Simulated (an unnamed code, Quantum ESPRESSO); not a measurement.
# Mo(100), 5 layers: capacitance across a vacuum gap, part 2 of 6

How does the Fermi level of Mo(100), 5 layers move as charge is added against a counter-electrode?

Quantum ESPRESSO 7.5; plane-wave DFT, PBE, GBRV ultrasoft pseudopotentials; geometry by the unnamed code with PAW datasets.

So far. Step 2 (Relaxation with the unnamed code): The relaxation lowers the energy by 27 meV an atom. Held were the atoms numbered 1, 2 and 3; the forces quoted are those on the free ones.

## (3) Ground state: charge -0.0298 e

ESM with bc3 puts vacuum below and a metal electrode at the cell's upper end, z = c/2, which holds the counter charge and sets the zero of potential. tot_charge counts missing electrons, so a negative value adds electrons. The energies and forces that the log prints for charged cells are not used here.

Level of this step: plane-wave DFT, PBE, GBRV ultrasoft pseudopotentials (Quantum ESPRESSO 7.5).

Input file q0.in:

```
&control
  prefix = 'q0'
  outdir = './out'
  pseudo_dir = './pseudo'
  calculation = 'scf'
  tprnfor = .true.
/
&system
  ibrav = 0
  nat = 5
  ntyp = 1
  ecutwfc = 40
  ecutrho = 200
  occupations = 'smearing'
  smearing = 'mv'
  degauss = 0.02
  assume_isolated = 'esm'
  esm_bc = 'bc3'
  tot_charge = -0.0298
/
&electrons
  conv_thr = 1e-08
  mixing_beta = 0.4
  electron_maxstep = 120
  mixing_mode = 'local-TF'
/
ATOMIC_SPECIES
  Mo  95.9500  mo_pbe_v1.uspp.F.UPF
CELL_PARAMETERS angstrom
  3.15000000000000 0.00000000000000 0.00000000000000
  0.00000000000000 3.15000000000000 0.00000000000000
  0.00000000000000 0.00000000000000 21.30000000000000
ATOMIC_POSITIONS crystal
  Mo  0.000000000000 0.000000000000 -0.074570677189
  Mo  0.500000000000 0.500000000000 -0.000627015289
  Mo  0.000000000000 0.000000000000 0.073316646711
  Mo  0.500000000000 0.500000000000 0.150047345397
  Mo  0.000000000000 0.000000000000 0.215415747611
K_POINTS automatic
  8 8 1 0 0 0
```

Launch:

```bash
$ OMP_NUM_THREADS=1 mpirun -n 4 pw.x -nk 4 -in q0.in > q0.out
```

The log of the run:

```text
Program PWSCF v.7.5 starts
[citation notice left out]

     Parallel version (MPI & OpenMP), running on       4 processor cores
     Number of MPI processes:                 4
     Threads/MPI process:                     1

     MPI processes distributed on     1 nodes
[...]
Current dimensions of program PWSCF are:
     Max number of different atomic species (ntypx) = 10
     Max number of k-points (npk) =  40000
     Max angular momentum in pseudopotentials (lmaxx) =  4
     Message from routine setup:
     using ibrav=0 with symmetry is DISCOURAGED, use correct ibrav instead

     K-points division:     npool     =       4
     Subspace diagonalization in iterative solution of the eigenvalue problem:
     a serial algorithm will be used

     G-vector sticks info
     --------------------
     sticks:   dense  smooth     PW     G-vecs:    dense   smooth      PW
     Sum         561     437    137                68053    48479    8507

     Using Slab Decomposition

     bravais-lattice index     =            0
     lattice parameter (alat)  =       5.9526  a.u.
     unit-cell volume          =    1426.2554 (a.u.)^3
     number of atoms/cell      =            5
     number of atomic types    =            1
     number of electrons       =        70.03
     number of Kohn-Sham states=           42
     kinetic-energy cutoff     =      40.0000  Ry
     charge density cutoff     =     200.0000  Ry
     scf convergence threshold =      1.0E-08
     mixing beta               =       0.4000
     number of iterations used =            8  local-TF  mixing
     Exchange-correlation= SLA  PW   PBE  PBE
                           (   1   4   3   4   0   0   0)

     Effective Screening Medium Method
     =================================
     Boundary Conditions: Vacuum-Slab-Metal
     total charge in unit cell        =  -0.0298
     grid points for fit at edges     =        4

     celldm(1)=   5.952637  celldm(2)=   0.000000  celldm(3)=   0.000000
     celldm(4)=   0.000000  celldm(5)=   0.000000  celldm(6)=   0.000000

     crystal axes: (cart. coord. in units of alat)
               a(1) = (   1.000000   0.000000   0.000000 )
               a(2) = (   0.000000   1.000000   0.000000 )
               a(3) = (   0.000000   0.000000   6.761905 )

     reciprocal axes: (cart. coord. in units 2 pi/alat)
               b(1) = (  1.000000  0.000000  0.000000 )
               b(2) = (  0.000000  1.000000  0.000000 )
               b(3) = (  0.000000  0.000000  0.147887 )

     PseudoPot. # 1 for Mo read from file:
     ./pseudo/mo_pbe_v1.uspp.F.UPF
     Pseudo is Ultrasoft + core correction, Zval = 14.0
     Generated by new atomic code, or converted to UPF format
     Using radial grid of  889 points,  6 beta functions with:
                l(1) =   0
                l(2) =   0
                l(3) =   1
                l(4) =   1
                l(5) =   2
                l(6) =   2
     Q(r) pseudized with  6 coefficients,  rinner =    1.000   1.000   1.000
                                                       1.000   1.000

     atomic species   valence    mass     pseudopotential
     Mo               14.00    95.95000     Mo( 1.00)

      8 Sym. Ops. (no inversion) found

   Cartesian axes

     site n.     atom                  positions (alat units)
         1        Mo     tau(   1) = (   0.0000000   0.0000000  -0.5042398  )
         2        Mo     tau(   2) = (   0.5000000   0.5000000  -0.0042398  )
         3        Mo     tau(   3) = (   0.0000000   0.0000000   0.4957602  )
         4        Mo     tau(   4) = (   0.5000000   0.5000000   1.0146059  )
         5        Mo     tau(   5) = (   0.0000000   0.0000000   1.4566208  )

     number of k points=    15  Marzari-Vanderbilt smearing, width (Ry)=  0.0200
                       cart. coord. in units 2pi/alat
        k(    1) = (   0.0000000   0.0000000   0.0000000), wk =   0.0312500
        k(    2) = (   0.0000000   0.1250000   0.0000000), wk =   0.1250000
        k(    3) = (   0.0000000   0.2500000   0.0000000), wk =   0.1250000
        k(    4) = (   0.0000000   0.3750000   0.0000000), wk =   0.1250000
        k(    5) = (   0.0000000  -0.5000000   0.0000000), wk =   0.0625000
        k(    6) = (   0.1250000   0.1250000   0.0000000), wk =   0.1250000
        k(    7) = (   0.1250000   0.2500000   0.0000000), wk =   0.2500000
        k(    8) = (   0.1250000   0.3750000   0.0000000), wk =   0.2500000
        k(    9) = (   0.1250000  -0.5000000   0.0000000), wk =   0.1250000
        k(   10) = (   0.2500000   0.2500000   0.0000000), wk =   0.1250000
[...]
k(   15) = (  -0.5000000  -0.5000000   0.0000000), wk =   0.0312500

     Dense  grid:    68053 G-vectors     FFT dimensions: (  27,  27, 192)

     Smooth grid:    48479 G-vectors     FFT dimensions: (  24,  24, 180)

     Initial potential from superposition of free atoms

     starting charge      69.9947, renormalised to      70.0298

     negative rho (up, down):  4.349E-03 0.000E+00
     Starting wfcs are   65 randomized atomic wfcs

     Self-consistent Calculation

     iteration #  1     ecut=    40.00 Ry     beta= 0.40
     Davidson diagonalization with overlap
     ethr =  1.00E-02,  avg # of iterations =  1.1

     negative rho (up, down):  1.809E-03 0.000E+00

     total energy              =    -696.20896813 Ry
     estimated scf accuracy    <      10.94847311 Ry

     iteration #  2     ecut=    40.00 Ry     beta= 0.40
[...]
negative rho (up, down):  5.691E-04 0.000E+00

[...]
total energy              =    -696.32611189 Ry
     estimated scf accuracy    <       1.28864328 Ry

     iteration #  3     ecut=    40.00 Ry     beta= 0.40
[...]
negative rho (up, down):  3.217E-05 0.000E+00

[...]
total energy              =    -696.25024859 Ry
     estimated scf accuracy    <       0.78130525 Ry

     iteration #  4     ecut=    40.00 Ry     beta= 0.40
[...]
negative rho (up, down):  3.670E-05 0.000E+00

[...]
total energy              =    -696.33971788 Ry
     estimated scf accuracy    <       0.36501429 Ry

     iteration #  5     ecut=    40.00 Ry     beta= 0.40
[...]
negative rho (up, down):  3.373E-05 0.000E+00

[...]
total energy              =    -696.42099636 Ry
     estimated scf accuracy    <       0.16125423 Ry

     iteration # 10     ecut=    40.00 Ry     beta= 0.40
[...]
negative rho (up, down):  3.160E-05 0.000E+00

[...]
total energy              =    -696.37830198 Ry
     estimated scf accuracy    <       0.23706265 Ry

     iteration # 11     ecut=    40.00 Ry     beta= 0.40
[...]
negative rho (up, down):  9.759E-05 0.000E+00

[...]
total energy              =    -696.37136158 Ry
     estimated scf accuracy    <       0.05925559 Ry

     iteration # 12     ecut=    40.00 Ry     beta= 0.40
[...]
c_bands:  1 eigenvalues not converged
[...]
negative rho (up, down):  6.463E-04 0.000E+00

[...]
total energy              =    -696.42101040 Ry
     estimated scf accuracy    <       0.17083250 Ry

[... 30 further iterations ...]
     iteration # 43     ecut=    40.00 Ry     beta= 0.40
[...]
negative rho (up, down):  3.732E-03 0.000E+00

[...]
total energy              =    -696.39542289 Ry
     estimated scf accuracy    <       0.00000114 Ry

     iteration # 44     ecut=    40.00 Ry     beta= 0.40
[...]
negative rho (up, down):  3.759E-03 0.000E+00

[...]
total energy              =    -696.39538246 Ry
     estimated scf accuracy    <       0.00000729 Ry

     iteration # 45     ecut=    40.00 Ry     beta= 0.40
[...]
negative rho (up, down):  3.765E-03 0.000E+00

[...]
total energy              =    -696.39534826 Ry
     estimated scf accuracy    <       0.00000321 Ry

     iteration # 46     ecut=    40.00 Ry     beta= 0.40
[...]
negative rho (up, down):  3.769E-03 0.000E+00

[...]
total energy              =    -696.39535111 Ry
     estimated scf accuracy    <       0.00000102 Ry

     iteration # 47     ecut=    40.00 Ry     beta= 0.40
[...]
negative rho (up, down):  3.773E-03 0.000E+00

[...]
total energy              =    -696.39535119 Ry
     estimated scf accuracy    <       0.00000009 Ry

     iteration # 48     ecut=    40.00 Ry     beta= 0.40
[...]
negative rho (up, down):  3.772E-03 0.000E+00

[...]
total energy              =    -696.39535254 Ry
     estimated scf accuracy    <       0.00000004 Ry

     iteration # 49     ecut=    40.00 Ry     beta= 0.40
[...]
negative rho (up, down):  3.763E-03 0.000E+00

[...]
total energy              =    -696.39535117 Ry
     estimated scf accuracy    <       0.00000012 Ry

     iteration # 50     ecut=    40.00 Ry     beta= 0.40
[...]
negative rho (up, down):  3.767E-03 0.000E+00

[...]
total energy              =    -696.39535102 Ry
     estimated scf accuracy    <       0.00000024 Ry

     iteration # 51     ecut=    40.00 Ry     beta= 0.40
[...]
negative rho (up, down):  3.766E-03 0.000E+00

[...]
total energy              =    -696.39535365 Ry
     estimated scf accuracy    <       0.00000014 Ry

     iteration # 52     ecut=    40.00 Ry     beta= 0.40
[...]
negative rho (up, down):  3.768E-03 0.000E+00

[...]
End of self-consistent calculation

          k = 0.0000 0.0000 0.0000 (  6053 PWs)   bands (ev):

   -63.1542 -62.9295 -62.8575 -62.6814 -62.5233 -37.3950 -37.3151 -37.3151
   -37.1783 -37.0511 -37.0511 -37.0492 -36.8026 -36.8026 -36.6828 -36.4656
   -36.4656 -36.4634 -36.2791 -36.2791  -8.4247  -6.9644  -6.8534  -6.6925
    -5.9629  -5.4597  -5.3778  -4.2054  -3.1684  -3.1684  -2.9808  -2.6959
    -2.6959  -2.1627  -2.0933  -2.0870  -2.0129  -1.9756  -1.9756  -0.6802
    -0.6717  -0.5549

          k = 0.0000 0.1250 0.0000 (  6064 PWs)   bands (ev):

   -63.1403 -62.9177 -62.8539 -62.6877 -62.5322 -37.4456 -37.3980 -37.2826
   -37.1693 -37.1273 -37.0264 -36.9570 -36.9055 -36.8003 -36.5746 -36.5453
   -36.4845 -36.4282 -36.3071 -36.2957  -8.1152  -6.7447  -6.6704  -6.4631
    -5.8493  -5.4271  -5.2230  -4.1292  -3.5863  -3.4190  -3.3426  -2.7198
    -2.5874  -2.5155  -2.4955  -1.9296  -1.7524  -1.4036  -1.2863  -1.2059
    -0.9359  -0.3687

          k = 0.0000 0.2500 0.0000 (  6066 PWs)   bands (ev):

   -63.1045 -62.8879 -62.8434 -62.7050 -62.5568 -37.5719 -37.5267 -37.2418
   -37.1930 -37.1778 -36.9742 -36.9583 -36.9074 -36.7975 -36.5915 -36.5375
   -36.5011 -36.4321 -36.3841 -36.3141  -7.3377  -6.5297  -6.3311  -5.7789
    -5.7228  -5.5741  -4.3798  -4.2505  -4.0613  -3.2895  -3.2323  -3.1995
    -2.8908  -2.8324  -2.6020  -1.4745  -1.2744  -1.1977  -1.1605  -0.9874
    -0.8427  -0.7426

          k = 0.0000 0.3750 0.0000 (  6036 PWs)   bands (ev):

   -63.0639 -62.8613 -62.8235 -62.7269 -62.5879 -37.6856 -37.6272 -37.3545
   -37.2215 -37.0733 -37.0064 -36.9085 -36.8676 -36.8067 -36.6067 -36.5891
   -36.4986 -36.4856 -36.4096 -36.3237  -6.7694  -6.6805  -6.1138  -5.4741
    -5.2698  -4.8888  -4.7192  -4.5422  -3.6068  -3.4736  -3.3164  -3.2183
    -2.8258  -2.2466  -1.9694  -1.8511  -1.3837  -1.2231  -1.0012  -0.6691
    -0.2805  -0.2415

          k = 0.0000-0.5000 0.0000 (  6024 PWs)   bands (ev):

   -63.0450 -62.8540 -62.8080 -62.7382 -62.6042 -37.7282 -37.6670 -37.3922
   -37.2542 -37.0364 -36.9982 -36.8951 -36.8341 -36.8070 -36.6428 -36.5825
   -36.5451 -36.4914 -36.4146 -36.3216  -6.8338  -6.7079  -5.9237  -5.3504
    -4.8808  -4.8750  -4.7297  -4.1573  -4.1105  -3.7218  -3.4082  -2.9074
    -2.7804  -2.0662  -2.0621  -1.5420  -1.2115  -0.8419  -0.7829  -0.4454
    -0.1516   0.0689

          k = 0.1250 0.1250 0.0000 (  6081 PWs)   bands (ev):

   -63.1276 -62.9068 -62.8501 -62.6930 -62.5399 -37.4603 -37.3839 -37.3761
   -37.1562 -37.1038 -37.0954 -36.9590 -36.8521 -36.8353 -36.5946 -36.5157
   -36.4799 -36.4633 -36.3367 -36.2875  -7.8171  -6.4628  -6.4375  -6.2972
    -5.6241  -5.2923  -5.1379  -4.3593  -3.8676  -3.7440  -3.5045  -2.9419
    -2.6438  -2.5149  -2.2915  -2.1117  -1.6617  -1.3680  -1.0972  -1.0767
    -0.8023  -0.2537

[...]
the Fermi energy is    -1.9099 ev

!    total energy              =    -696.39535195 Ry
     estimated scf accuracy    <          4.3E-09 Ry
     smearing contrib. (-TS)   =      -0.00159566 Ry
     internal energy E=F+TS    =    -696.39375630 Ry

     The total energy is F=E-TS. E is the sum of the following terms:
     one-electron contribution =  -51406.22647696 Ry
     hartree contribution      =   25687.49517455 Ry
     xc contribution           =     -96.46773313 Ry
     ewald contribution        =   25118.80527925 Ry

     convergence has been achieved in  52 iterations

     negative rho (up, down):  3.768E-03 0.000E+00

     Forces acting on atoms (cartesian axes, Ry/au):

     atom    1 type  1   force =     0.00000000    0.00000000    0.04521991
     atom    2 type  1   force =     0.00000000    0.00000000   -0.03432930
     atom    3 type  1   force =     0.00000000    0.00000000   -0.00985796
     atom    4 type  1   force =     0.00000000    0.00000000    0.00034998
     atom    5 type  1   force =     0.00000000    0.00000000   -0.00140564

     Total force =     0.057642     Total SCF correction =     0.000429

[...]
=------------------------------------------------------------------------------=
   JOB DONE.
=------------------------------------------------------------------------------=
[...]
```

Hardware: 4 MPI ranks of Arm Neoverse V1, shared host.

Numbers from this step:

```
Fermi energy                                                   : -1.910 eV
vacuum line at the lower end of the cell, over the Fermi level : 3.983 eV
slope of the potential above                                   : -0.5375 eV/Å
vacuum line at the upper end of the cell, over the Fermi level : 1.913 eV
```

The potential energy, planar mean oscillates, so the rows of the table below give means over windows of 1.56 Å about each position, cut where the curve ends. Its maxima inside the range that stand out by 2 % of the span (Å: eV): -0.8: -7.98, 0.8: -8.41, 2.3: -7.57, 3.9: -12.0, 7.1: 3.55. Its minima: -1.6: -23.5, 0.0: -24.0, 1.6: -24.1, 3.2: -24.2, 4.5: -23.8.

Electrostatic potential energy of an electron; zero at the Fermi level. Table of potential energy, planar mean by z; means over each step:

z (Å), potential energy, planar mean (eV) and a bar from the least value:
```
    -9.87        4.0 ##############################
    -8.31        4.0 ##############################
    -6.75        4.0 ##############################
    -5.19        3.9 ##############################
    -3.63        3.3 #############################
    -2.07      -11.4 #########
    -0.51      -15.9 ###
     1.05      -16.2 ###
     2.61      -15.5 ####
     4.17      -18.1 
     5.73       -1.3 #######################
     7.29        3.5 #############################
     8.85        2.9 ############################
    10.41        2.2 ############################
```

Routines nest. By routine:

```tsv
routine	calls
PWSCF	1
electrons	1
c_bands	52
cegterg	209
h_psi	1447
fftw	55530
vloc_psi	1447
mix_rho	52
sum_band	52
ffts	6332
calbec	1671
add_vuspsi	1447
s_psi	1447
h_psi:calbec	1447
```

The run needed 52 iterations to bring the estimated error under 1e-08 Ry.

Inside the slab this potential holds the local part of the pseudopotentials, which can be repulsive at the nuclei; only its value in the vacuum has a meaning of its own.

Gauss's law asks for a slope of 180.95 q/A = -0.543 eV/Å in the gap; the run gives -0.538.

(Part 2 of 6 ends here.)

[Logs are printed without paths, hosts, clocks, repeated set-up lines and the standing remarks that a program may print on its own settings, such as how far it seeks lower states.]

[Hosts, paths, dates, database ids (printed as entryN), source tags and the programs' standing remarks are cut or masked in the printed files.]

[Maps of the electrostatic potential energy from the unnamed code leave out the sawtooth potential of an applied field or a dipole correction, so their vacuum need not be flat; planar profiles and work functions include it.]
